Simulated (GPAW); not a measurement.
## H-GaAs-Cl chair monolayer: dipole along the normal against field, fitted and tested on a withheld row

System: H-GaAs-Cl chair monolayer, 1 Cl, 1 As, 1 Ga and 1 H in the cell. Cell as run: a = 4.126, b = 4.126, c = 20.571 Å, angles 90.0, 90.0, 120.0°, 4 atoms. From the study “Screening of a field by H-GaAs-Cl chair monolayer”.

Method: GPAW, PAW setups; layer in a repeated cell with vacuum, relaxation of atoms and in-plane cell; induced dipole against applied field (GPAW 26.7.0). Settings shared by all rows: cutoff 500 eV. The levels nearest the Fermi level on the mesh lie 1.20 eV apart, so the slab is gapped there: the smearing puts the Fermi level inside the gap, and from either face the ionisation energy is the work function plus 0.62 eV. Both are Kohn-Sham levels on the mesh, and semilocal gaps are too small, so the affinity tends to come out too large and the ionisation energy too small. The relaxation of atoms and cell ran in a fully periodic cell without the dipole layer, so the atoms of this polar layer felt a small spurious field. The layer's cell and atoms come from the relaxation; spin-orbit coupling and temperature are left out.

Results; the value marked ? is withheld:

```
field (V/Å)  dipole along the normal (e·Å)
       -0.2                              ?
       -0.1                         0.0090
      -0.05                         0.0289
          0                         0.0485
       0.05                         0.0687
        0.1                         0.0886
        0.2                         0.1284
        0.3                         0.1681
```

Fit the rows given and predict the dipole along the normal at field = -0.2 V/Å.

**Law.** In a weak field the induced dipole is proportional to the field, so the points should lie on a straight line whose intercept is the permanent dipole. In symbols, p = c0 + c1 F, with dipole along the normal in e·Å.

**Fit.** Least squares on 7 rows: the means are 0.0714286 for F and 0.0771714 for the value; the sums about the means are Sxx = 0.119286 and Sxy = 0.0474743. So c1 = Sxy/Sxx = 0.397988 and c0 = 0.0771714 − c1 × 0.0714286 = 0.048744.

```
field (V/Å)  computed      fit  computed − fit
       -0.1    0.0090  0.00895         0.00005
      -0.05    0.0289  0.02884         0.00006
          0    0.0485  0.04874        -0.00024
       0.05    0.0687  0.06864         0.00006
        0.1    0.0886  0.08854         0.00006
        0.2    0.1284  0.12834         0.00006
        0.3    0.1681  0.16814        -0.00004
```

The slope, 0.398 e Å²/V, is the response of the cell; times 14.40 eV Å it is a polarisability volume α of 5.73 Å³. Over the cell's area of 14.75 Å², 4πα/A = 4.88 Å, which in a slab model is d (1 − 1/ε).

**Prediction.** At field = -0.2 V/Å the law predicts -0.03085 e·Å. The computed value is -0.0310 e·Å, 0.00015 below the prediction. The row lies beyond the fitted rows, so this is an extrapolation. The miss is 1.4 times the rms residual of the fit, 0.00010.

Measured cost of this study's runs, whether or not they are used above (GPAW, whole script, PBE, GaAsHCl, 4 atoms, k-mesh 9×9, cutoff 500 eV): 8 runs, 26 to 78 s each, on 1 thread of Arm Neoverse V2, shared host.

[Logs are printed without paths, hosts, clocks, repeated set-up lines and the standing remarks that a program may print on its own settings, such as how far it seeks lower states.]

[Hosts, paths, dates, database ids (printed as entryN), source tags and the programs' standing remarks are cut or masked in the printed files.]
